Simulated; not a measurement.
## 2H-CrSSe monolayer in a perpendicular field

What dipole does a perpendicular field induce in the 2H-CrSSe monolayer, and does the gap follow? A positive field points along +c.

Method: plane-wave DFT, LDA, built-in PAW, in the first sound run; inputs show where later runs differ.

## Step 1: Set-up

The cell holds 3 atoms: 1 Se, 1 Cr and 1 S. Cell: a = 3.125 Å, b = 3.125 Å, c = 21.148 Å, α = 90.0°, β = 90.0°, γ = 120.0°. Vacuum lies along c.

## Step 2: Relaxing the slab

The starting cell is a guess, so the in-plane lattice and the atoms are relaxed first, with the slab cut off from its images along the normal. The program lengthens the vector along the normal by itself, so c and the volume that it reports differ from the typed ones.

Contents of input.yaml:

```yaml
crystal:
  lattice:
    - [3.125, 0.0, 0.0]
    - [-1.5625, 2.7063293868, 0.0]
    - [0.0, 0.0, 21.1484613491]
  atoms:
    - { symbol: Se, position: [0.3333333333, 0.6666666667, 0.4255628744] }
    - { symbol: Cr, position: [0.0, 0.0, 0.5053976029] }
    - { symbol: S, position: [0.3333333333, 0.6666666667, 0.5744371256] }
  periodic: [true, true, false]
kpoints:
  mp_grid: { grid: [12, 12, 1] }
hamiltonian:
  xc: lda
scf:
  occupations: { method: fermi_dirac, width: 0.05 }
  convergence: { dr2_threshold: 1.0e-09 }
relax:
  f_tol: 0.004
  max_steps: 90
  cell: {}
output:
  write_potential: true
  write_density: true
  volumetric_format: npy
```

Started as:

```console
$ dft run input.yaml --threads 4 --pin off --max-ram 6144MiB --backend cpu --events-out ev --progress --plain --runs-dir out
```

Numbers of over 12 decimals in the logs are rounded to 6 here.

What it wrote:

```text
Warning: crystal.periodic: the lattice vector that does not repeat stood 0.000° off the slab's normal, 21.148 Å along it as the deck builds it. The run solves the slab on a vector along the normal, 30.097 Å long, with every atom where it was (on the deck's vector they left 18.00 Å outside them, and the widest stretch free of ions among them is 1.69 Å). A fractional position that the run reports is one of the run's ce [...]
Warning: relax.cell: scf.convergence.dr2_threshold = 1e-9 eV is looser than the 1.73528729347e-10 eV advised for a relaxation that steers and ends on the stress (1e-10 eV for each atom of the cell: 3, times the square of relax.cell.stress_2d_tol = 0.05 N/m over 13.1 Å (the atoms' height at the walk's start and 5 Å past either face), 3.803e-2 GPa, over a crystal's default 0.05). What an SCF threshold leaves in a stress goes as its square root, and in the free energy as the threshold itself, and one threshold admits the most on a small cell: [figures from the program's tests cut] Set scf.convergence.dr2_threshold to 1.73528729347e-10 eV or tighter. [rest of the remark cut]
crystal.periodic: the lattice vector that does not repeat stood 0.000° off the slab's normal, 21.148 Å along it as the deck builds it. The run solves the slab on a vector along the normal, 30.097 Å long, with every atom where it was (on the deck's vector they left 18.00 Å outside them, and the widest stretch free of ions among them is 1.69 Å). A fractional position that the run reports is one of the run's cell, which [...]
Engine: dft, aarch64-unknown-linux-gnu
Pseudopotentials: kind: paw
Pseudopotential: Se, paw, valence charge 16, recommended cutoff 420 eV (normal), Se.paw
Pseudopotential: Cr, paw, valence charge 14, recommended cutoff 420 eV (normal), Cr.paw
Pseudopotential: S, paw, valence charge 6, recommended cutoff 420 eV (normal), S.paw
Functional definition: SPW92
  exchange = slater_x
  correlation = pw_c
Crystal: 3 atoms, lattice volume = 254.538 Å³
Basis set: ecut = 420 eV, 4949 PW (Γ)
Bands: 22, of which v1, the nominal top of the filled ones, is band 18 counted from 1 (17 counted from 0)
Symmetry: 6 space group operations
Space group: P3m1 (ITA 156), of the structure as read, at distance tolerance 6.3e-5 Å
k-points: 19 of 144 (time reversal used)
Non-local potential: Se, projectors of the file, l = 0: 2, l = 1: 2, l = 2: 3, l = 3: 1
Non-local potential: Cr, projectors of the file, l = 0: 3, l = 1: 2, l = 2: 3, l = 3: 1
Non-local potential: S, projectors of the file, l = 0: 2, l = 1: 2, l = 2: 2
PAW form: soft (Blöchl's): semilocal exchange-correlation on the pseudo side does not see the compensation charge
PAW frozen core: Se, regenerated for the run's functional, and the local potential with it (the file was generated under x = pbe(κ = 0.804, μ = 0.219515), c = pbe(β = 0.066725))
PAW frozen core: Cr, regenerated for the run's functional, and the local potential with it (the file was generated under x = pbe(κ = 0.804, μ = 0.219515), c = pbe(β = 0.066725))
PAW frozen core: S, regenerated for the run's functional, and the local potential with it (the file was generated under x = pbe(κ = 0.804, μ = 0.219515), c = pbe(β = 0.066725))
PAW one-centre angular grid: Se, 590 points (default); XC on 64 Gauss nodes
PAW one-centre angular grid: Cr, 590 points (default); XC on 64 Gauss nodes
PAW one-centre angular grid: S, 110 points (default); XC on 64 Gauss nodes
Initial density: superposition of atomic densities (neutral atoms: chi_scale 0, normalization atom), corrected by the library's trained network
Initial wavefunctions: pseudopotential atomic-orbital guess
Functional: x = slater, c = lda
SCF iter   1: F=—  HF=-9577.544317 eV  |F-HF|=—  |Δ(HF+E_count)|=         —  Δρ=4.74e-3  dr2=3.09e-1  ethr=1.77e-3  ⟨swp⟩=13.1  Hψ=3130  notcnv=0
preconditioner: auto → Resta (q_TF=auto, 1.969 Å⁻¹)  ε∞=3.1  [insulator: Δε(μ)=0.922 eV  Ē_g=6.839 eV  σ=0.050 eV  W_gap=1.00  n_scr=18 (ndim 8)  ℏωp=9.9 eV  f_vac=0.767  D(μ)=0.00/eV (n_scr^D=0)  ε∞_Penn≈3.1  vacuum switching on, ρ_ref=3.4e-3 e/Å³]
SCF iter   2: F=—  HF=-9577.576026 eV  |F-HF|=—  |Δ(HF+E_count)|=   3.17e-2  Δρ=5.70e-3  dr2=7.82e-1  ethr=8.59e-4  ⟨swp⟩=3.5  Hψ=792  notcnv=0  recentre
SCF iter   3: F=—  HF=-9577.523013 eV  |F-HF|=—  |Δ(HF+E_count)|=   5.30e-2  Δρ=3.07e-3  dr2=3.42e-2  ethr=8.59e-4  ⟨swp⟩=2.7  Hψ=645  notcnv=0
SCF iter   4: F=—  HF=-9577.521030 eV  |F-HF|=—  |Δ(HF+E_count)|=   1.98e-3  Δρ=1.88e-3  dr2=1.34e-2  ethr=9.51e-5  ⟨swp⟩=2.7  Hψ=808  notcnv=0
SCF iter   5: F=—  HF=-9577.520271 eV  |F-HF|=—  |Δ(HF+E_count)|=   7.59e-4  Δρ=4.67e-4  dr2=5.90e-4  ethr=3.73e-5  ⟨swp⟩=1.3  Hψ=439  notcnv=0
SCF iter   6: F=—  HF=-9577.520533 eV  |F-HF|=—  |Δ(HF+E_count)|=   2.62e-4  Δρ=3.68e-4  dr2=6.57e-4  ethr=1.64e-6  ⟨swp⟩=3.1  Hψ=757  notcnv=0
SCF iter   7: F=—  HF=-9577.520505 eV  |F-HF|=—  |Δ(HF+E_count)|=   2.74e-5  Δρ=6.68e-5  dr2=1.10e-5  ethr=1.64e-6  ⟨swp⟩=1.6  Hψ=452  notcnv=0
SCF iter   8: F=—  HF=-9577.520509 eV  |F-HF|=—  |Δ(HF+E_count)|=   3.79e-6  Δρ=2.32e-5  dr2=1.53e-6  ethr=3.05e-8  ⟨swp⟩=3.0  Hψ=765  notcnv=0
SCF iter   9: F=—  HF=-9577.520510 eV  |F-HF|=—  |Δ(HF+E_count)|=   3.13e-7  Δρ=9.29e-6  dr2=4.98e-7  ethr=4.26e-9  ⟨swp⟩=3.0  Hψ=725  notcnv=0
SCF iter  10: F=—  HF=-9577.520509 eV  |F-HF|=—  |Δ(HF+E_count)|=   1.16e-8  Δρ=1.55e-6  dr2=1.20e-8  ethr=1.38e-9  ⟨swp⟩=2.9  Hψ=668  notcnv=0
SCF iter  11: F=—  HF=-9577.520510 eV  |F-HF|=—  |Δ(HF+E_count)|=   1.82e-8  Δρ=1.82e-6  dr2=1.01e-8  ethr=3.32e-11  ⟨swp⟩=3.4  Hψ=924  notcnv=0
SCF iter  12: F=—  HF=-9577.520510 eV  |F-HF|=—  |Δ(HF+E_count)|=  2.98e-10  Δρ=7.92e-7  dr2=2.04e-9  ethr=2.81e-11  ⟨swp⟩=3.1  Hψ=777  notcnv=0
SCF iter  13: F=—  HF=-9577.520510 eV  |F-HF|=—  |Δ(HF+E_count)|=  5.09e-11  Δρ=3.66e-7  dr2=2.11e-9  ethr=2.78e-12  ⟨swp⟩=10.9  Hψ=2757  notcnv=0
SCF iter  14: F=-9577.520510 eV  HF=-9577.520510 eV  |F-HF|=1.82e-12  |Δ(HF+E_count)|=  1.18e-10  Δρ=9.08e-8  dr2=4.22e-11  ethr=2.78e-12  ⟨swp⟩=8.1  Hψ=2453  notcnv=0
SCF 1 converged in 14 iterations: F = -9577.520510 eV  dr2 = 4.22e-11
  greatest PAW one-centre occupation: 1.000 electrons in one spin orbital (limit 2), on the Cr atom at site 1 (counted from 0), in its partial waves of l = 0
relax step   1: F+E_penalty+E_count = -9577.52050951 eV  Δ(F+E_penalty+E_count) = +0.000e0 eV  max|allowed force component| = 1.581e0 eV/Å  Δτ_max = 0.0000 Å  P = -6.080 N/m  Ω = 254.538 Å³  fix = [c, alpha, beta]  reactions: c -0.000 N/m  (14 SCF iters, accepted)
Crystal: 3 atoms, lattice volume = 247.520 Å³
Basis set: ecut = 420 eV, 4817 PW (Γ)
[...]
SCF iter   2: F=—  HF=-9577.720153 eV  |F-HF|=—  |Δ(HF+E_count)|=   2.58e-4  Δρ=2.44e-3  dr2=2.40e-2  ethr=2.62e-5  ⟨swp⟩=3.0  Hψ=944  notcnv=0  recentre
SCF iter   3: F=—  HF=-9577.718713 eV  |F-HF|=—  |Δ(HF+E_count)|=   1.44e-3  Δρ=1.30e-3  dr2=4.72e-3  ethr=2.62e-5  ⟨swp⟩=3.6  Hψ=879  notcnv=0
SCF iter   4: F=—  HF=-9577.718031 eV  |F-HF|=—  |Δ(HF+E_count)|=   6.82e-4  Δρ=3.70e-4  dr2=7.50e-4  ethr=1.31e-5  ⟨swp⟩=2.4  Hψ=586  notcnv=0
SCF iter   5: F=—  HF=-9577.717983 eV  |F-HF|=—  |Δ(HF+E_count)|=   4.79e-5  Δρ=1.73e-4  dr2=5.25e-5  ethr=2.08e-6  ⟨swp⟩=2.5  Hψ=594  notcnv=0
SCF iter   6: F=—  HF=-9577.717970 eV  |F-HF|=—  |Δ(HF+E_count)|=   1.28e-5  Δρ=2.09e-5  dr2=3.16e-6  ethr=1.46e-7  ⟨swp⟩=3.1  Hψ=825  notcnv=0
SCF iter   7: F=—  HF=-9577.717973 eV  |F-HF|=—  |Δ(HF+E_count)|=   2.31e-6  Δρ=2.09e-5  dr2=1.58e-6  ethr=8.78e-9  ⟨swp⟩=3.6  Hψ=965  notcnv=0
SCF iter   8: F=—  HF=-9577.717973 eV  |F-HF|=—  |Δ(HF+E_count)|=   2.84e-7  Δρ=4.09e-6  dr2=6.32e-8  ethr=4.38e-9  ⟨swp⟩=2.5  Hψ=533  notcnv=0
SCF iter   9: F=—  HF=-9577.717973 eV  |F-HF|=—  |Δ(HF+E_count)|=   1.04e-7  Δρ=3.17e-6  dr2=3.04e-8  ethr=1.76e-10  ⟨swp⟩=3.5  Hψ=916  notcnv=0
SCF iter  10: F=—  HF=-9577.717973 eV  |F-HF|=—  |Δ(HF+E_count)|=   8.38e-9  Δρ=8.07e-7  dr2=1.92e-9  ethr=8.44e-11  ⟨swp⟩=3.5  Hψ=775  notcnv=0
SCF iter  11: F=-9577.717973 eV  HF=-9577.717973 eV  |F-HF|=7.82e-11  |Δ(HF+E_count)|=  8.00e-11  Δρ=2.22e-7  dr2=1.38e-10  ethr=2.78e-12  ⟨swp⟩=11.6  Hψ=2960  notcnv=0
SCF 3 converged in 11 iterations: F = -9577.717973 eV  dr2 = 1.38e-10
relax step   3: F+E_penalty+E_count = -9577.71797296 eV  Δ(F+E_penalty+E_count) = -1.466e-2 eV  max|allowed force component| = 1.140e-1 eV/Å  Δτ_max = 0.0243 Å  P = +0.114 N/m  Ω = 241.050 Å³  energy of the carried Pulay correction = +9.113e-4 eV  fix = [c, alpha, beta]  reactions: c +0.000 N/m  (11 SCF iters, accepted)
[...]
relax step   4: F+E_penalty+E_count = -9577.71836094 eV  Δ(F+E_penalty+E_count) = -3.880e-4 eV  max|allowed force component| = 1.503e-2 eV/Å  Δτ_max = 0.0049 Å  P = -0.013 N/m  Ω = 241.651 Å³  energy of the carried Pulay correction = +8.696e-4 eV  fix = [c, alpha, beta]  reactions: c -0.000 N/m  (9 SCF iters, accepted)
[...]
relax step   5: F+E_penalty+E_count = -9577.71836874 eV  Δ(F+E_penalty+E_count) = -7.806e-6 eV  max|allowed force component| = 4.938e-4 eV/Å  Δτ_max = 0.0004 Å  P = +0.001 N/m  Ω = 241.608 Å³  energy of the carried Pulay correction = +8.726e-4 eV  fix = [c, alpha, beta]  reactions: c +0.000 N/m  (7 SCF iters, accepted)
Initial wavefunctions: pseudopotential atomic-orbital guess (no wavefunctions were taken with the density)
iter 1 solved again at ethr=2.12e-7 eV; its pass at ethr=3.10e-3 eV (dr2=7.62e-5 eV) is discarded
SCF iter   1: F=—  HF=-9577.717642 eV  |F-HF|=—  |Δ(HF+E_count)|=         —  Δρ=2.53e-5  dr2=1.97e-7  ethr=2.12e-7  ⟨swp⟩=6.0  Hψ=5159  notcnv=0
preconditioner: auto → Resta (q_TF=auto, 1.987 Å⁻¹)  ε∞=2.9  [insulator: Δε(μ)=0.981 eV  Ē_g=7.367 eV  σ=0.050 eV  W_gap=1.00  n_scr=18 (ndim 8)  ℏωp=10.1 eV  f_vac=0.771  D(μ)=0.00/eV (n_scr^D=0)  ε∞_Penn≈2.9  vacuum switching on, ρ_ref=3.9e-3 e/Å³]
SCF iter   2: F=—  HF=-9577.717693 eV  |F-HF|=—  |Δ(HF+E_count)|=   5.08e-5  Δρ=2.89e-5  dr2=2.31e-6  ethr=5.47e-10  ⟨swp⟩=4.2  Hψ=1149  notcnv=0
SCF iter   3: F=—  HF=-9577.717694 eV  |F-HF|=—  |Δ(HF+E_count)|=   8.01e-7  Δρ=5.28e-5  dr2=1.05e-5  ethr=5.47e-10  ⟨swp⟩=3.6  Hψ=908  notcnv=0  recentre
SCF iter   4: F=—  HF=-9577.717693 eV  |F-HF|=—  |Δ(HF+E_count)|=   9.19e-7  Δρ=4.61e-6  dr2=2.20e-8  ethr=5.47e-10  ⟨swp⟩=3.2  Hψ=893  notcnv=0
SCF iter   5: F=—  HF=-9577.717693 eV  |F-HF|=—  |Δ(HF+E_count)|=   3.97e-9  Δρ=1.07e-6  dr2=4.00e-9  ethr=6.11e-11  ⟨swp⟩=3.0  Hψ=871  notcnv=0
SCF iter   6: F=—  HF=-9577.717693 eV  |F-HF|=—  |Δ(HF+E_count)|=  3.31e-10  Δρ=4.11e-7  dr2=1.46e-9  ethr=1.11e-11  ⟨swp⟩=3.1  Hψ=674  notcnv=0
SCF iter   7: F=-9577.717693 eV  HF=-9577.717693 eV  |F-HF|=1.47e-10  |Δ(HF+E_count)|=  3.46e-11  Δρ=1.71e-7  dr2=1.01e-10  ethr=2.78e-12  ⟨swp⟩=13.3  Hψ=3129  notcnv=0
SCF 6 converged in 7 iterations: F = -9577.717693 eV  dr2 = 1.01e-10
relax step   6: F+E_penalty+E_count = -9577.71769306 eV  Δ(F+E_penalty+E_count) = +6.757e-4 eV  max|allowed force component| = 7.209e-4 eV/Å  Δτ_max = 0.0000 Å  P = -0.011 N/m  Ω = 241.608 Å³  fix = [c, alpha, beta]  reactions: c -0.000 N/m  stress off target by 1.09e-2 N/m on what of the cell is left free  SCF on the basis re-selected at this cell (its energy is not comparable with the rows above)  (7 SCF iters)
basis re-selected at this cell: Δ(F+E_penalty+E_count) = +6.757e-4 eV, ΔP = -0.012 N/m vs the last step (what re-selecting the basis moved, of the pressure what is left beyond the Pulay correction that the steps carried, after the strain that the cell walked since its last selection, with what the two solves' SCF thresholds leave and, on support functions, any second-order correction that the steps lacked; it is no m [...]
WARN: The output density's exchange-correlation potential varies sharply where the density is thin. Do not read a vacuum level from v_tot or v_xc, or from such a field of the output density. On a cell that repeats whose density bears no net charge and no dipole along the vacuum's axis use v_es (v_loc + v_h of the components); under efield.dipole_correction with no amplitude use v_es + v_field, which holds any externa [...]
SCF converged after 7 iterations
Free energy (F): -9577.717693 eV
Harris-Foulkes:  -9577.717693 eV  (|F-HF|=1.47e-10)
Internal energy: -9577.717690 eV  (E = F + TS)
E sigma→0 (E₀):  -9577.717691 eV
Entropy (-TS):   -0.000004 eV (-0.001 meV/atom)
Fermi energy:    -5.286583 eV
--- Per-component energies (eV) ---
  E_band       = -1173.371631
  E_kinetic    = 574.911276
  E_local      = -93465.784305  (includes V_loc(G=0)·N_el)
  E_nonlocal   = -475.661486
  E_hartree    = 46296.586305
  E_xc         = -340.855943
  E_vxc        = -367.119012  (∫ρ·V_xc dr)
  E_paw        = -3537.129664  (= ΣΔE_a)
  E_vpaw       = -32.891009  (= ΣTr[D̂ρ^β])
  E_aug_tail   = -0.000263  (compensation charges beyond the density's cutoff)
  E_ewald      = 41367.480705
  E_core_change = 2.735685  (= ΣΔE_core)
  E_smearing   = -0.000004  (= −TS)
  E_closure    = 0.000000  (closes the sum)
  Σ components = -9577.717693   (vs F -9577.717693, Δ=0.00e0)
--- Forces (eV/Å), atoms counted from 1 ---
  atom   1  Se     0.00000000    -0.00000000    -0.00086430
  atom   2  Cr     0.00000000     0.00000000     0.00017201
  atom   3  S      0.00000000     0.00000000     0.00026220
  max |Σ_I F_I| component: 4.30e-4 eV/Å
--- 2D stress c σ (N/m, compression-positive) ---
       -0.010879      -0.000000      -0.000000
       -0.000000      -0.010879      -0.000000
       -0.000000      -0.000000      -0.000000
  P = ½ c Tr σ = -0.0109 N/m
--- Band table (eV; the first three rows and the last of 19) ---
  k-point 0: bands = [... 14 lower, -7.7483, -6.6830, -6.6830, -5.8814, -2.7410, -2.7410, -2.2821, -2.2821]
  k-point 1: bands = [... 14 lower, -7.6979, -6.7955, -6.7389, -5.8845, -3.0629, -2.8752, -2.7564, -2.4135]
  k-point 2: bands = [... 14 lower, -7.6191, -7.0040, -6.9501, -5.9903, -3.8446, -3.5050, -3.1122, -2.4194]
  k-point 18: bands = [... 14 lower, -9.3892, -9.2172, -7.4957, -5.7887, -4.8080, -3.8598, -3.5133, -2.0129]
  the weakly bound empty levels are not read free of the cell's end (no_gap_told)
--- Relaxed structure (5 steps of the walk, 5 accepted, 1 SCFs on fresh bases) ---
  F+E_penalty+E_count = -9577.71769306 eV   max|allowed force component| = 7.209e-4 eV/Å   (the final SCF, on the basis selected at the relaxed cell)
  cell:  # Å, volume = 241.6080 Å³
    - [3.044593, -2.9756433544039584e-18, 0]
    - [-1.522297, 2.636695, 0]
    - [0, 0, 30.096923]
  atoms:
    - { symbol: Se, position: [0.333333, 0.666667, 0.301625] }
    - { symbol: Cr, position: [2.448215345003632e-17, 1.233581138616004e-17, 0.354600] }
    - { symbol: S, position: [0.333333, 0.666667, 0.401585] }
```

It took 21 s on 4 threads of Arm Neoverse V1, shared host; peak memory 0.55 GiB; 79 s of CPU time.

Relaxation path:

| step | energy less that of the first step (eV) | largest force component (eV/Å) | volume (Å³) |
| --- | --- | --- | --- |
| 1 | 0.0000 | 1.5814 | 254.54 |
| 2 | -0.1828 | 0.3598 | 247.52 |
| 3 | -0.1975 | 0.1140 | 241.05 |
| 4 | -0.1979 | 0.0150 | 241.65 |
| 5 | -0.1979 | 0.0005 | 241.61 |
| 6* | -0.1972 | 0.0007 | 241.61 |

Relaxation steps marked * repeat the geometry before them on a plane-wave basis chosen anew for their cell, so energy and pressure can jump there.

The run keeps the 6 symmetry operations that it works with, so distortions that break them were not tested.

| cell as run | before | after | change |
| --- | --- | --- | --- |
| a (Å) | 3.125 | 3.045 | -2.6 % |
| b (Å) | 3.125 | 3.045 | -2.6 % |

The atoms that moved most (Å, along periodic axes as changes of fractional coordinates times the final cell, across vacuum about the mean position):

| atom | dx | dy | dz | length |
| --- | --- | --- | --- | --- |
| Se1 | 0.000 | 0.000 | 0.078 | 0.078 |
| S3 | 0.000 | 0.000 | -0.062 | 0.062 |
| Cr2 | 0.000 | 0.000 | -0.016 | 0.016 |

The relaxed structure:

```xyz
3
Lattice="3.0446 0.0000 0.0000 -1.5223 2.6367 0.0000 0.0000 0.0000 30.0969" Properties=species:S:1:pos:R:3
Se    0.0000    1.7578    9.0780
Cr    0.0000    0.0000   10.6724
S     0.0000    1.7578   12.0865
```

The lattice constant a goes from 3.125 to 3.045 Å.

(Continued in part 2 of 4.)

[Logs are printed without paths, hosts, clocks, repeated set-up lines and the standing remarks that a program may print on its own settings, such as how far it seeks lower states.]

[Hosts, paths, dates, database ids (printed as entryN), source tags and the programs' standing remarks are cut or masked in the printed files.]

[Maps of the electrostatic potential energy from the program leave out the sawtooth potential of an applied field or a dipole correction, so their vacuum need not be flat; planar profiles and work functions include it.]
